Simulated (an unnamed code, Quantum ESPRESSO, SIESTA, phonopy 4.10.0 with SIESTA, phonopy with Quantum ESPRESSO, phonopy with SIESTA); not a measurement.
# Li3HS (Pm-3m): converging finite-displacement phonons, part 2 of 2

Wanted: convergence of finite-displacement phonons of Li3HS (Pm-3m).

Quantum ESPRESSO 7.5; DFT PBE, scalar-relativistic, plane waves, JTH PAW pseudopotentials (first level; the others are named where they enter).

So far, highest optical zone-centre mode (no LO-TO term) (cm⁻¹): step 5 (from forces to phonons, Quantum ESPRESSO PBE (own cell)) 591; step 7 (force constants by phonopy, basis TZP) 597; step 10 (from forces to phonons, basis SZ) 667; step 13 (force constants by phonopy, basis SZP) 610; step 16 (force constants by phonopy, basis DZ) 700.

## 17. Side by side: Quantum ESPRESSO PBE JTH PAW 50 (own cell) and SIESTA PBE DZ (continued)

Optical modes, paired by symmetry label. Frequencies side by side, by row:

```csv
q (reciprocal lattice),mode,Quantum ESPRESSO PBE JTH PAW 50 (own cell) (cm⁻¹),SIESTA PBE DZ (cm⁻¹)
0 0 0,1,-378.5,-330.5
0 0 0,2,-378.5,-330.5
0 0 0,3,-378.5,-330.5
0 0 0,4,-117.6,-113.7
0 0 0,5,-117.6,-113.7
0 0 0,6,-117.6,-113.7
0 0 0,10,305,355
0 0 0,11,305,355
0 0 0,12,305,355
0 0 0,13,590.6,700.5
0 0 0,14,590.6,700.5
0 0 0,15,590.6,700.5
```

The largest difference on the solved modes is 109.8 cm⁻¹, 19 % of the first level's highest frequency, on a mode that goes from 591 to 700 cm⁻¹.

## 18. Forces on displaced atoms, basis DZP

Strictly confined atomic orbitals (DZP) keep the basis small; forces then carry an error of the basis and a ripple from the real-space grid.

This step: DFT PBE, numerical atomic orbitals (DZP), PseudoDojo norm-conserving pseudopotentials converted to PSML (SIESTA 5.4.2).

Input file forces.py:

```python
import os
import numpy as np
from ase.io import read, write
from ase.units import Rydberg
from ase.calculators.siesta import Siesta
from ase.calculators.siesta.parameters import Species
from glob import glob

def calculator(label):
    return Siesta(label='siesta', directory=label, command='mpirun -n 4 siesta < PREFIX.fdf > PREFIX.out', xc='PBE', basis_set='DZP',
                  energy_shift=0.005 * Rydberg, mesh_cutoff=800 * Rydberg, spin='non-polarized', pseudo_path=os.path.abspath('pseudo'), symlink_pseudos=True,
                  species=[Species(symbol=e, basis_set='DZP', pseudopotential=e + '.psml') for e in ['H', 'S', 'Li']],
                  fdf_arguments={'kgrid.MonkhorstPack': ['6 0 0 0.0', '0 6 0 0.0', '0 0 6 0.0'], 'SCF.DM.Tolerance': 1e-6, 'MaxSCFIterations': 200, 'SCF.MustConverge': True,
                                 'ElectronicTemperature': '0.01 eV', 'SCF.Mixer.Weight': 0.2, 'SCF.Mixer.History': 8, 'Diag.ParallelOverK': True, 'PAO.Polarization.NonPerturbative': True,
                                 'Grid.CellSampling': ['0.5 0.5 0.0', '0.5 0.0 0.5', '0.0 0.5 0.5']})

forces = []
for name in sorted(glob('POSCAR-*')):
    atoms = read(name, format='vasp')
    atoms.calc = calculator(name.replace('POSCAR', 'disp'))
    forces.append(atoms.get_forces())
    print(name, 'energy', round(atoms.get_potential_energy(), 6), 'eV  largest force', round(float(abs(forces[-1]).max()), 5), 'eV/A', flush=True)
np.save('forces.npy', np.array(forces))
```

Input file POSCAR:

```
H  S  Li
 1.0000000000000000
     4.5614879999999980    0.0000000000000000    0.0000000000000000
     0.0000000000000000    4.5614879999999980    0.0000000000000000
     0.0000000000000000    0.0000000000000000    4.5614879999999980
 H   S   Li 
   1   1   3
Direct
  0.0000000000000000  0.0000000000000000  0.0000000000000000
  0.5000000000000000  0.5000000000000000  0.5000000000000000
  0.5000000000000000  0.5000000000000000  0.0000000000000000
  0.5000000000000000  0.0000000000000000  0.5000000000000000
  0.0000000000000000  0.5000000000000000  0.5000000000000000
```

Input file displace.py:

```python
import phonopy
from phonopy.interface.calculator import read_crystal_structure, write_supercells_with_displacements

cell, info = read_crystal_structure('POSCAR', interface_mode='vasp')
ph = phonopy.Phonopy(cell, supercell_matrix=[1, 1, 1], primitive_matrix='P')
ph.generate_displacements(distance=0.02)
write_supercells_with_displacements('vasp', ph.supercell, ph.supercells_with_displacements)
ph.save('phonopy_disp.yaml')
print(len(ph.supercells_with_displacements), 'displaced supercells of', len(ph.supercell), 'atoms')
```

On the command line:

```console
$ python displace.py
$ python forces.py
```

The largest force components lie between 0.018 and 0.16 eV/Å.

## 19. Force constants by phonopy, basis DZP

Input file phonons.py:

```python
import numpy as np
import phonopy

ph = phonopy.load('phonopy_disp.yaml', produce_fc=False, is_nac=False)
f = np.load('forces.npy')
ph.forces = f - f.mean(axis=1, keepdims=True)
ph.produce_force_constants()
ph.symmetrize_force_constants()
ph.run_qpoints([[0, 0, 0]])
print('THz', np.round(ph.qpoints.frequencies[0], 3))
ph.set_irreps([0, 0, 0], degeneracy_tolerance=0.05)
ph.show_irreps()
```

On the command line:

```console
$ python phonons.py
```

The highest optical mode goes from 591 cm⁻¹ in the first run to 604 cm⁻¹ in the same cell.

## 20. Side by side: Quantum ESPRESSO PBE JTH PAW 50 (own cell) and SIESTA PBE DZP

Worked out from the results:

* root-mean-square difference: 9.52 cm⁻¹
* largest difference: 13.39 cm⁻¹

Optical modes, paired by symmetry label. Frequencies side by side, by row:

```csv
q (reciprocal lattice),mode,Quantum ESPRESSO PBE JTH PAW 50 (own cell) (cm⁻¹),SIESTA PBE DZP (cm⁻¹)
0 0 0,1,-378.5,-369.4
0 0 0,2,-378.5,-369.4
0 0 0,3,-378.5,-369.4
0 0 0,4,-117.6,-116.5
0 0 0,5,-117.6,-116.5
0 0 0,6,-117.6,-116.5
0 0 0,10,305,294.9
0 0 0,11,305,294.9
0 0 0,12,305,294.9
0 0 0,13,590.6,604
0 0 0,14,590.6,604
0 0 0,15,590.6,604
```

The largest difference on the solved modes is 13.4 cm⁻¹, 2.3 % of the first level's highest frequency, on a mode that goes from 591 to 604 cm⁻¹.

## 21. The ladder

Results are set side by side.

Optical modes at the zone centre, no LO-TO term. Levels:

```csv
level,volume (Å³/atom),highest (cm⁻¹),median (cm⁻¹),lowest optical (cm⁻¹),imaginary modes
Quantum ESPRESSO PBE JTH PAW 50 (own cell),18.98,590.6,93.7,-378.5,6
SIESTA PBE TZP,18.98,596.7,96.9,-366.8,6
SIESTA PBE SZ,18.98,667.3,144.4,-368.1,6
SIESTA PBE SZP,18.98,610.5,72.7,-387.6,6
SIESTA PBE DZ,18.98,700.5,120.6,-330.5,6
SIESTA PBE DZP,18.98,604,89.2,-369.4,6
```

The highest mode spans 590.6 to 700.5 cm⁻¹ over the rows.

## 22. Results

- space group after relaxation: Pm-3m
- highest and lowest optical mode, Quantum ESPRESSO PBE JTH PAW 50 (own cell): 591 and -378 cm⁻¹
- highest and lowest optical mode, SIESTA PBE TZP: 597 and -367 cm⁻¹
- highest and lowest optical mode, SIESTA PBE SZ: 667 and -368 cm⁻¹
- highest and lowest optical mode, SIESTA PBE SZP: 610 and -388 cm⁻¹
- highest and lowest optical mode, SIESTA PBE DZ: 700 and -330 cm⁻¹
- highest and lowest optical mode, SIESTA PBE DZP: 604 and -369 cm⁻¹
- highest optical zone-centre mode (no LO-TO term) (first level): 590.6 cm⁻¹

No other member holds the modes within 6 cm⁻¹ of SIESTA PBE TZP; the nearest moves one by 8.0 cm⁻¹, so the series doesn't show convergence. Against the plane-wave reference SIESTA PBE TZP misses by 1.4 % of its highest frequency (root mean square), an offset that the series doesn't resolve (program, basis, potentials). With Quantum ESPRESSO PBE the optical modes of Li3HS at the zone centre run from 378i to 591 cm⁻¹, so the structure is a saddle point at this level. Without the LO-TO term the highest polar mode is the transverse one. Every level has imaginary modes at the zone centre, so this structure is a saddle point. All members share one cell. These are harmonic frequencies at zero temperature: anharmonic shifts and linewidths and thermal expansion are left out. The structure is a hypothetical one, built on a prototype.

[Host names and launcher messages were left out of these logs when they were recorded.]

[Logs are printed without paths, hosts, clocks, repeated set-up lines and the standing remarks that a program may print on its own settings, such as how far it seeks lower states.]

[Hosts, paths, dates, database ids (printed as entryN), source tags and the programs' standing remarks are cut or masked in the printed files.]
